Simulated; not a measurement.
The crystal is BiAs (buckled honeycomb monolayer).

The cell holds 2 atoms: 1 As and 1 Bi. Cell: a = 3.930 Å, b = 3.930 Å, c = 26.300 Å, α = 90.0°, β = 90.0°, γ = 120.0°. Vacuum lies along c.

```xyz
2
Lattice="3.9304 0.0000 0.0000 -1.9652 3.4039 0.0000 0.0000 0.0000 26.3000" Properties=species:S:1:pos:R:3
As    0.0000    2.2692   12.3775
Bi    1.9652    1.1346   13.9225
```

The structure was relaxed with PBEsol. The runs that relaxed it are not among those shown. Spin-orbit coupling is left out unless a run names it.

Gaps computed with an electronic-structure code without a self-energy: PBEsol 1.12 eV, PBEsol+SOC 0.75 eV, HSE06 1.85 eV and PBE0 2.54 eV.

Question: Estimate the G0W0@PBEsol gap with 6×6×1 mesh, 682 empty bands, screening to 90 eV, PAW set soft_1 files.

About 1.83 eV: on its mesh the run moves the gap from 1.12 eV by +0.71 eV. Among the scalar-relativistic levels given, HSE06 is nearest (+0.02 eV). Spin-orbit coupling is not in that value; its −0.37 eV at the PBEsol level would bring it to about 1.46 eV. Bands and cutoff are finite, so the gap is not at the basis limit. The miss can reach some tenths of an eV and take either sign; the mesh is an error of its own. Where an edge is built on 6p states of lead, bismuth or thallium, scalar-relativistic gaps usually stand too wide, by a few tenths to over one eV. The mesh in the plane is coarse for a sheet; gap and any exciton binding can still move on denser ones. The many-body steps are scalar-relativistic: spin-orbit coupling is not in them.

Wall times in the study that this comes from, which may hold more runs than are used here (BiAs, 2 atoms, cutoff 420 eV), all on 4 threads of Intel Xeon 6975P-C (Granite Rapids), shared host:

| run | level | k-mesh | empty bands | screening cutoff | frequencies | wall time |
| --- | --- | --- | --- | --- | --- | --- |
| SCF and bands | PBEsol | 6×6×1 | – | – | – | 2.1 s |
| G0W0 | PBEsol | 6×6×1 | 682 | 90 eV | contour deformation | 3.6 min |
| SCF and bands | HSE06 | 3×3×1 | – | – | – | 12 s |
| SCF and bands | PBEsol, spin-orbit | 6×6×1 | – | – | – | 10 s |
| SCF and bands | PBE0 | 3×3×1 | – | – | – | 11 s |

[Paths, hosts, dates, memory and timing lines, banners, echoed tables and standing remarks are left out of the program output.]

[Logs are printed without paths, hosts, clocks, repeated set-up lines and the standing remarks that a program may print on its own settings, such as how far it seeks lower states.]

[Runs of the session that timed out or met a known fault of the program may be left out.]

[Cells called generated may have been cut or substituted from an entry of the Crystallography Open Database or the Materials Project.]

[Hosts, paths, dates, database ids (printed as entryN), source tags and the programs' standing remarks are cut or masked in the printed files.]
